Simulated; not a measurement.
# 1T-SnSeTe bilayer (AA) in a perpendicular field

Aim: how the 1T-SnSeTe bilayer (AA) screens a field along its normal, and what the field does to its bands. A positive field points along +c.

Program: an electronic-structure code. Level of theory: plane-wave DFT, PBE-D3(BJ), built-in PAW, in the first sound run; inputs show where later runs differ. Results are calculated unless marked as measured.

**1. The structure**

The cell holds 6 atoms: 2 Te, 2 Sn and 2 Se. Cell: a = 3.827 Å, b = 3.827 Å, c = 47.641 Å, α = 90.0°, β = 90.0°, γ = 120.0°. Regions: layer 1: 1T-SnSeTe, 3 atoms (1 Te, 1 Sn and 1 Se); layer 2: 1T-SnSeTe, 3 atoms (1 Te, 1 Sn and 1 Se). Vacuum lies along c.

**2. Relaxing the slab**

The starting cell is a guess, so the in-plane lattice and the atoms are relaxed first, with the slab cut off from its images along the normal.

The input, input.yaml:

```yaml
crystal:
  lattice:
    - [3.8272765, 0.0, 0.0]
    - [-1.91363825, 3.3145186763, 0.0]
    - [0.0, 0.0, 47.641175644]
  atoms:
    - { symbol: Te, position: [0.6666666667, 0.3333333333, 0.4124583353] }
    - { symbol: Sn, position: [0.0, 0.0, 0.4432011229] }
    - { symbol: Se, position: [0.3333333333, 0.6666666667, 0.4664156063] }
    - { symbol: Te, position: [0.6666666667, 0.3333333333, 0.5335843937] }
    - { symbol: Sn, position: [0.0, 0.0, 0.5643271813] }
    - { symbol: Se, position: [0.3333333333, 0.6666666667, 0.5875416647] }
  periodic: [true, true, false]
kpoints:
  mp_grid: { grid: [12, 12, 1] }
hamiltonian:
  xc: pbe
  dispersion: d3bj
scf:
  occupations: { method: fermi_dirac, width: 0.05 }
  convergence: { dr2_threshold: 1.0e-09 }
relax:
  f_tol: 0.004
  max_steps: 90
  cell: {}
output:
  write_potential: true
  write_density: true
  volumetric_format: npy
```

The run is started by

```console
dft run input.yaml --threads 4 --pin off --max-ram 12288MiB --backend cpu --events-out ev --progress --plain --runs-dir out
```

Numbers of over 12 decimals in the logs are rounded to 6 here.

What it wrote:

```text
Warning: relax.cell: scf.convergence.dr2_threshold = 1e-9 eV is looser than the 1.78359772765e-10 eV advised for a relaxation that steers and ends on the stress (1e-10 eV for each atom of the cell: 6, times the square of relax.cell.stress_2d_tol = 0.05 N/m over 18.3 Å (the atoms' height at the walk's start and 5 Å past either face), 2.726e-2 GPa, over a crystal's default 0.05). What an SCF threshold leaves in a stress goes as its square root, and in the free energy as the threshold itself, and one threshold admits the most on a small cell: [figures from the program's tests cut] Set scf.convergence.dr2_threshold to 1.78359772765e-10 eV or tighter. [rest of the remark cut]
Engine: dft, x86_64-unknown-linux-gnu
Pseudopotentials: kind: paw
Pseudopotential: Te, paw, valence charge 16, recommended cutoff 420 eV (normal), Te.paw
Pseudopotential: Sn, paw, valence charge 14, recommended cutoff 420 eV (normal), Sn.paw
Pseudopotential: Se, paw, valence charge 16, recommended cutoff 420 eV (normal), Se.paw
Functional definition: PBE
  parameter kappa = 0.804
  parameter beta = 0.066725
  exchange = pbe_x(kappa = kappa, mu = beta*pi^2/3)
  correlation = pbe_c(beta = beta)
Crystal: 6 atoms, lattice volume = 604.356 Å³
Basis set: ecut = 420 eV, 11799 PW (Γ), exchange–correlation on 54×54×640 points (8 copies of the dense FFT grid, shifted against one another)
Bands: 56, of which v1, the nominal top of the filled ones, is band 46 counted from 1 (45 counted from 0)
Symmetry: 6 space group operations
Space group: P3m1 (ITA 156), of the structure as read, at distance tolerance 8.5e-5 Å
k-points: 19 of 144 (time reversal used)
Non-local potential: Te, projectors of the file, l = 0: 2, l = 1: 2, l = 2: 2, l = 3: 2
Non-local potential: Sn, projectors of the file, l = 0: 2, l = 1: 2, l = 2: 2, l = 3: 2
Non-local potential: Se, projectors of the file, l = 0: 2, l = 1: 2, l = 2: 3, l = 3: 1
PAW form: soft (Blöchl's): semilocal exchange-correlation on the pseudo side does not see the compensation charge
PAW one-centre angular grid: Te, 590 points (default); XC on 64 Gauss nodes
PAW one-centre angular grid: Sn, 590 points (default); XC on 64 Gauss nodes
PAW one-centre angular grid: Se, 590 points (default); XC on 64 Gauss nodes
Initial density: superposition of atomic densities (neutral atoms: chi_scale 0, normalization atom), corrected by the library's trained network
Initial wavefunctions: pseudopotential atomic-orbital guess
Functional: x = pbe(κ = 0.804, μ = 0.219515), c = pbe(β = 0.066725)
SCF iter   1: F=—  HF=-36944.826855 eV  |F-HF|=—  |Δ(HF+E_count)|=         —  Δρ=1.79e-3  dr2=7.79e-2  ethr=1.77e-3  ⟨swp⟩=16.2  Hψ=7043  notcnv=0  defer=29
preconditioner: auto → LDOS  [insulator: Δε(μ)=0.337 eV  Ē_g=10.364 eV  σ=0.050 eV  W_gap=0.91  n_scr=84 (ndim 8)  ℏωp=8.5 eV  f_vac=0.745  D(μ)=0.15/eV (n_scr^D=2)  ε∞_Penn≈1.7  β→1.0]
SCF iter   2: F=—  HF=-36944.834362 eV  |F-HF|=—  |Δ(HF+E_count)|=   7.51e-3  Δρ=1.36e-3  dr2=8.99e-2  ethr=8.47e-5  ⟨swp⟩=5.1  Hψ=2955  notcnv=0  defer=62
SCF iter   3: F=—  HF=-36944.822027 eV  |F-HF|=—  |Δ(HF+E_count)|=   1.23e-2  Δρ=5.85e-4  dr2=1.70e-2  ethr=8.47e-5  ⟨swp⟩=4.0  Hψ=2064  notcnv=0  defer=62
SCF iter   4: F=—  HF=-36944.819568 eV  |F-HF|=—  |Δ(HF+E_count)|=   2.46e-3  Δρ=1.57e-4  dr2=1.32e-3  ethr=1.85e-5  ⟨swp⟩=3.0  Hψ=2002  notcnv=0  defer=62
SCF iter   5: F=—  HF=-36944.819450 eV  |F-HF|=—  |Δ(HF+E_count)|=   1.18e-4  Δρ=5.52e-5  dr2=2.56e-4  ethr=1.43e-6  ⟨swp⟩=3.0  Hψ=1722  notcnv=0  defer=62
SCF iter   6: F=—  HF=-36944.819423 eV  |F-HF|=—  |Δ(HF+E_count)|=   2.75e-5  Δρ=3.75e-5  dr2=4.47e-5  ethr=2.78e-7  ⟨swp⟩=3.1  Hψ=1863  notcnv=0  defer=62
SCF iter   7: F=—  HF=-36944.819390 eV  |F-HF|=—  |Δ(HF+E_count)|=   3.23e-5  Δρ=1.43e-5  dr2=3.48e-6  ethr=4.86e-8  ⟨swp⟩=2.7  Hψ=1550  notcnv=0  defer=62
SCF iter   8: F=—  HF=-36944.819443 eV  |F-HF|=—  |Δ(HF+E_count)|=   5.25e-5  Δρ=5.01e-6  dr2=5.32e-7  ethr=3.78e-9  ⟨swp⟩=3.1  Hψ=2098  notcnv=0  defer=62
SCF iter   9: F=—  HF=-36944.819443 eV  |F-HF|=—  |Δ(HF+E_count)|=   2.30e-8  Δρ=1.94e-6  dr2=3.85e-8  ethr=5.78e-10  ⟨swp⟩=3.7  Hψ=2277  notcnv=0  defer=62
SCF iter  10: F=—  HF=-36944.819443 eV  |F-HF|=—  |Δ(HF+E_count)|=   1.43e-9  Δρ=5.40e-7  dr2=2.55e-9  ethr=4.19e-11  ⟨swp⟩=2.9  Hψ=1972  notcnv=0  defer=62
SCF iter  11: F=-36944.819443 eV  HF=-36944.819443 eV  |F-HF|=2.00e-9  |Δ(HF+E_count)|=   5.39e-9  Δρ=1.73e-7  dr2=2.80e-10  ethr=1.09e-12  ⟨swp⟩=12.9  Hψ=7871  notcnv=0
SCF 1 converged in 11 iterations: F = -36944.819443 eV  dr2 = 2.80e-10
  greatest PAW one-centre occupation: 1.000 electrons in one spin orbital (limit 2), on the Se atom at site 2 (counted from 0), in its partial waves of l = 2
relax step   1: F+E_penalty+E_count = -36944.81944273 eV  Δ(F+E_penalty+E_count) = +0.000e0 eV  max|allowed force component| = 5.372e0 eV/Å  Δτ_max = 0.0000 Å  P = +35.077 N/m  Ω = 604.356 Å³  fix = [c, alpha, beta]  reactions: c +0.000 N/m  (11 SCF iters, accepted)
Crystal: 6 atoms, lattice volume = 620.679 Å³
Basis set: ecut = 420 eV, 12291 PW (Γ), exchange–correlation on 54×54×640 points (8 copies of the dense FFT grid, shifted against one another)
Initial density: handed on by an earlier stage of this run
Initial wavefunctions: those handed on with the density
iter 1 solved again at ethr=1.87e-4 eV; its pass at ethr=3.10e-3 eV (dr2=1.72e-1 eV) is discarded
SCF iter   1: F=—  HF=-36948.243838 eV  |F-HF|=—  |Δ(HF+E_count)|=         —  Δρ=4.63e-3  dr2=1.71e-1  ethr=1.87e-4  ⟨swp⟩=4.6  Hψ=6629  notcnv=0
preconditioner: auto → LDOS  [insulator: Δε(μ)=0.311 eV  Ē_g=9.768 eV  σ=0.050 eV  W_gap=0.89  n_scr=96 (ndim 8)  ℏωp=8.4 eV  f_vac=0.738  D(μ)=0.24/eV (n_scr^D=4)  ε∞_Penn≈1.7  β→1.0]
SCF iter   2: F=—  HF=-36948.258311 eV  |F-HF|=—  |Δ(HF+E_count)|=   1.45e-2  Δρ=2.60e-3  dr2=3.40e-1  ethr=1.86e-4  ⟨swp⟩=6.6  Hψ=3029  notcnv=0  defer=3
SCF iter   3: F=—  HF=-36948.215442 eV  |F-HF|=—  |Δ(HF+E_count)|=   4.29e-2  Δρ=8.07e-4  dr2=1.98e-2  ethr=1.86e-4  ⟨swp⟩=5.0  Hψ=2272  notcnv=0  defer=25
SCF iter   4: F=—  HF=-36948.212825 eV  |F-HF|=—  |Δ(HF+E_count)|=   2.62e-3  Δρ=2.41e-4  dr2=1.50e-3  ethr=2.16e-5  ⟨swp⟩=2.9  Hψ=2009  notcnv=0  defer=41
SCF iter   5: F=—  HF=-36948.212641 eV  |F-HF|=—  |Δ(HF+E_count)|=   1.84e-4  Δρ=1.05e-4  dr2=1.81e-4  ethr=1.64e-6  ⟨swp⟩=2.8  Hψ=1806  notcnv=0  defer=41
SCF iter   6: F=—  HF=-36948.212622 eV  |F-HF|=—  |Δ(HF+E_count)|=   1.94e-5  Δρ=4.18e-5  dr2=6.52e-5  ethr=1.97e-7  ⟨swp⟩=3.2  Hψ=1974  notcnv=0  defer=41
[...]
relax step   5: F+E_penalty+E_count = -36949.51177801 eV  Δ(F+E_penalty+E_count) = -1.488e-2 eV  max|allowed force component| = 9.643e-2 eV/Å  Δτ_max = 0.0518 Å  P = +0.245 N/m  Ω = 645.481 Å³  energy of the carried Pulay correction = -3.930e-3 eV  fix = [c, alpha, beta]  reactions: c +0.000 N/m  (9 SCF iters, accepted)
[...]
relax step   6: F+E_penalty+E_count = -36949.51267214 eV  Δ(F+E_penalty+E_count) = -8.941e-4 eV  max|allowed force component| = 3.145e-2 eV/Å  Δτ_max = 0.0110 Å  P = -0.017 N/m  Ω = 646.621 Å³  energy of the carried Pulay correction = -4.035e-3 eV  fix = [c, alpha, beta]  reactions: c -0.000 N/m  (8 SCF iters, accepted)
[...]
relax step   7: F+E_penalty+E_count = -36949.51274386 eV  Δ(F+E_penalty+E_count) = -7.171e-5 eV  max|allowed force component| = 8.150e-3 eV/Å  Δτ_max = 0.0052 Å  P = -0.009 N/m  Ω = 646.447 Å³  energy of the carried Pulay correction = -4.019e-3 eV  fix = [c, alpha, beta]  reactions: c -0.000 N/m  (7 SCF iters, accepted)
[...]
relax step   8: F+E_penalty+E_count = -36949.51277991 eV  Δ(F+E_penalty+E_count) = -3.605e-5 eV  max|allowed force component| = 4.669e-3 eV/Å  Δτ_max = 0.0039 Å  P = -0.013 N/m  Ω = 646.368 Å³  energy of the carried Pulay correction = -4.012e-3 eV  fix = [c, alpha, beta]  reactions: c -0.000 N/m  (7 SCF iters, accepted)
[...]
relax step   9: F+E_penalty+E_count = -36949.51281019 eV  Δ(F+E_penalty+E_count) = -3.028e-5 eV  max|allowed force component| = 2.711e-3 eV/Å  Δτ_max = 0.0034 Å  P = -0.006 N/m  Ω = 646.155 Å³  energy of the carried Pulay correction = -3.992e-3 eV  fix = [c, alpha, beta]  reactions: c -0.000 N/m  (6 SCF iters, accepted)
Initial wavefunctions: pseudopotential atomic-orbital guess (no wavefunctions were taken with the density)
iter 1 solved again at ethr=2.25e-6 eV; its pass at ethr=3.10e-3 eV (dr2=2.07e-3 eV) is discarded
SCF iter   1: F=—  HF=-36949.498257 eV  |F-HF|=—  |Δ(HF+E_count)|=         —  Δρ=2.99e-4  dr2=1.62e-5  ethr=2.25e-6  ⟨swp⟩=4.6  Hψ=9328  notcnv=0
eigensolver tolerance schedule: the retry pair's looser diagonalisation over-reported the residual by 127.05 of it (diagonalisation noise at 0.10 of the residual, at the tolerance the schedule requests for it); recorded, not acted on — ethr = c·dr2/N_el stays at c = 1.0e-1
preconditioner: auto → LDOS  [metal: Δε(μ)=0.068 eV  Ē_g=8.981 eV  σ=0.050 eV  W_gap=0.32  n_scr=94 (ndim 8)  ℏωp=8.3 eV  f_vac=0.721  D(μ)=1.68/eV (n_scr^D=10)  β→1.0]
SCF iter   2: F=—  HF=-36949.515175 eV  |F-HF|=—  |Δ(HF+E_count)|=   1.69e-2  Δρ=1.47e-5  dr2=9.57e-6  ethr=1.76e-8  ⟨swp⟩=4.9  Hψ=3374  notcnv=0  defer=2
SCF iter   3: F=—  HF=-36949.515119 eV  |F-HF|=—  |Δ(HF+E_count)|=   5.57e-5  Δρ=1.20e-5  dr2=3.22e-6  ethr=1.04e-8  ⟨swp⟩=3.1  Hψ=2110  notcnv=0  defer=2
SCF iter   4: F=—  HF=-36949.515218 eV  |F-HF|=—  |Δ(HF+E_count)|=   9.93e-5  Δρ=3.00e-6  dr2=7.30e-8  ethr=3.50e-9  ⟨swp⟩=2.3  Hψ=1360  notcnv=0  defer=3
SCF iter   5: F=—  HF=-36949.515221 eV  |F-HF|=—  |Δ(HF+E_count)|=   2.72e-6  Δρ=1.39e-6  dr2=4.16e-8  ethr=7.93e-11  ⟨swp⟩=3.3  Hψ=2279  notcnv=0  defer=3
SCF iter   6: F=—  HF=-36949.515221 eV  |F-HF|=—  |Δ(HF+E_count)|=   3.72e-7  Δρ=4.32e-7  dr2=3.61e-9  ethr=4.52e-11  ⟨swp⟩=3.3  Hψ=1826  notcnv=0  defer=3
SCF iter   7: F=-36949.515221 eV  HF=-36949.515221 eV  |F-HF|=1.48e-8  |Δ(HF+E_count)|=   6.87e-8  Δρ=1.20e-7  dr2=2.61e-10  ethr=1.09e-12  ⟨swp⟩=17.6  Hψ=8163  notcnv=0
SCF 10 converged in 7 iterations: F = -36949.515221 eV  dr2 = 2.61e-10
relax step  10: F+E_penalty+E_count = -36949.51522143 eV  Δ(F+E_penalty+E_count) = -2.411e-3 eV  max|allowed force component| = 2.901e-3 eV/Å  Δτ_max = 0.0000 Å  P = -0.039 N/m  Ω = 646.155 Å³  fix = [c, alpha, beta]  reactions: c -0.000 N/m  stress off target by 3.87e-2 N/m on what of the cell is left free  SCF on the basis re-selected at this cell (its energy is not comparable with the rows above)  (7 SCF iters)
basis re-selected at this cell: Δ(F+E_penalty+E_count) = -2.411e-3 eV, ΔP = -0.033 N/m vs the last step (what re-selecting the basis moved, of the pressure what is left beyond the Pulay correction that the steps carried, after the strain that the cell walked since its last selection, with what the two solves' SCF thresholds leave and, on support functions, any second-order correction that the steps lacked; it is no m [...]
WARN: The output density's exchange-correlation potential varies sharply where the density is thin. Do not read a vacuum level from v_tot or v_xc, or from such a field of the output density. On a cell that repeats whose density bears no net charge and no dipole along the vacuum's axis use v_es (v_loc + v_h of the components); under efield.dipole_correction with no amplitude use v_es + v_field, which holds any externa [...]
SCF converged after 7 iterations
Free energy (F): -36949.515221 eV
Harris-Foulkes:  -36949.515221 eV  (|F-HF|=1.48e-8)
Internal energy: -36949.500879 eV  (E = F + TS)
E sigma→0 (E₀):  -36949.508050 eV
Entropy (-TS):   -0.014343 eV (-2.390 meV/atom)
Fermi energy:    -5.144700 eV
--- Per-component energies (eV) ---
  E_band       = -2751.762802
  E_kinetic    = 971.293228
  E_local      = -458356.695571  (includes V_loc(G=0)·N_el)
  E_nonlocal   = -1874.073051
  E_hartree    = 229072.664708
  E_xc         = -1219.314982
  E_vxc        = -593.576149  (∫ρ·V_xc dr)
  E_paw        = -21427.190377  (= ΣΔE_a)
  E_vpaw       = -1044.039533  (= ΣTr[D̂ρ^β])
  E_aug_tail   = -0.001604  (compensation charges beyond the density's cutoff)
  E_ewald      = 215885.815611
  E_disp       = -1.998841  (pairwise vdW)
  E_smearing   = -0.014343  (= −TS)
  E_closure    = 0.000000  (closes the sum)
  Σ components = -36949.515221   (vs F -36949.515221, Δ=0.00e0)
--- Forces (eV/Å), atoms counted from 1 ---
  atom   1  Te     0.00000000     0.00000000    -0.00052709
  atom   2  Sn     0.00000000    -0.00000000     0.00290156
  atom   3  Se    -0.00000000    -0.00000000    -0.00250318
  atom   4  Te    -0.00000000    -0.00000000     0.00023372
  atom   5  Sn     0.00000000     0.00000000     0.00110185
  atom   6  Se     0.00000000    -0.00000000    -0.00120550
  max |Σ_I F_I| component: 1.36e-6 eV/Å
--- 2D stress c σ (N/m, compression-positive) ---
       -0.038735      -0.000000       0.000000
       -0.000000      -0.038735       0.000000
        0.000000       0.000000      -0.000000
  P = ½ c Tr σ = -0.0387 N/m
--- Band table (eV; the first three rows and the last of 19) ---
  k-point 0: bands = [... 42 lower, -5.1606, -5.1606, -5.0602, -5.0602, -4.7074, -3.7755, -2.4550, -2.1877, ... 6 higher]
  k-point 1: bands = [... 42 lower, -5.6862, -5.5619, -5.2256, -5.0930, -4.1812, -3.6686, -2.1690, -2.0095, ... 6 higher]
  k-point 2: bands = [... 42 lower, -6.6013, -5.7765, -5.4095, -5.1887, -4.0337, -3.6543, -2.2262, -1.7839, ... 6 higher]
  k-point 18: bands = [... 42 lower, -7.2014, -6.9031, -6.2338, -5.9524, -4.9386, -4.0554, -1.7362, -1.1766, ... 6 higher]
  the weakly bound empty levels are not read free of the cell's end (no_gap_told)
--- Relaxed structure (9 steps of the walk, 9 accepted, 1 SCFs on fresh bases) ---
  F+E_penalty+E_count = -36949.51522143 eV   max|allowed force component| = 2.901e-3 eV/Å   (the final SCF, on the basis selected at the relaxed cell)
  cell:  # Å, volume = 646.1553 Å³
    - [3.957418, 4.816198657904394e-18, 0]
    - [-1.978709, 3.427224, 0]
    - [0, 0, 47.641175644]
  atoms:
    - { symbol: Te, position: [0.666667, 0.333333, 0.399715] }
    - { symbol: Sn, position: [-2.326728254887515e-18, 0, 0.438150] }
    - { symbol: Se, position: [0.333333, 0.666667, 0.471310] }
    - { symbol: Te, position: [0.666667, 0.333333, 0.529378] }
    - { symbol: Sn, position: [1.7142649897620123e-18, 0, 0.568048] }
    - { symbol: Se, position: [0.333333, 0.666667, 0.600926] }
```

Elapsed: 2.4 min, on 4 threads of Intel Xeon Platinum 8375C at 2.90GHz (Ice Lake), shared host; peak memory 1.5 GiB.

Step by step:

```
step  energy less that of the first step (eV)  largest force component (eV/Å)  volume (Å³)
   1                                   0.0000                          5.3724       604.36
   2                                  -3.3933                          2.9568       620.68
   3                                  -4.4742                          0.8045       624.37
   4                                  -4.6775                          0.2724       641.75
   5                                  -4.6923                          0.0964       645.48
   6                                  -4.6932                          0.0314       646.62
   7                                  -4.6933                          0.0081       646.45
   8                                  -4.6933                          0.0047       646.37
   9                                  -4.6934                          0.0027       646.16
 10*                                  -4.6958                          0.0029       646.16
```

Relaxation steps marked * repeat the geometry before them on a plane-wave basis chosen anew for their cell, so energy and pressure can jump there.

Forces are held to the 6 operations that the run works with; a distortion that breaks them can't arise in this run.

```
cell as run  before  after  change
      a (Å)   3.827  3.957  +3.4 %
      b (Å)   3.827  3.957  +3.4 %
```

The atoms that moved most (Å, along periodic axes as changes of fractional coordinates times the final cell, across vacuum about the mean position):

```
atom     dx     dy      dz  length
 Se6  0.000  0.000   0.638   0.638
 Te1  0.000  0.000  -0.607   0.607
 Sn2  0.000  0.000  -0.241   0.241
 Se3  0.000  0.000   0.233   0.233
 Te4  0.000  0.000  -0.200   0.200
 Sn5  0.000  0.000   0.177   0.177
```

Final coordinates:

```xyz
6
Lattice="3.9574 0.0000 0.0000 -1.9787 3.4272 0.0000 0.0000 0.0000 47.6412" Properties=species:S:1:pos:R:3
Te    1.9787    1.1424   19.0429
Sn    0.0000    0.0000   20.8740
Se    0.0000    2.2848   22.4538
Te    1.9787    1.1424   25.2202
Sn    0.0000    0.0000   27.0625
Se    0.0000    2.2848   28.6288
```

Numbers from this step:

```yaml
energy_at_zero_smearing: -36949.5081 eV
```

The lattice constant a goes from 3.827 to 3.957 Å.

[end of part 1 of 5]

[Logs are printed without paths, hosts, clocks, repeated set-up lines and the standing remarks that a program may print on its own settings, such as how far it seeks lower states.]

[Hosts, paths, dates, database ids (printed as entryN), source tags and the programs' standing remarks are cut or masked in the printed files.]

[Maps of the electrostatic potential energy from the program leave out the sawtooth potential of an applied field or a dipole correction, so their vacuum need not be flat; planar profiles and work functions include it.]
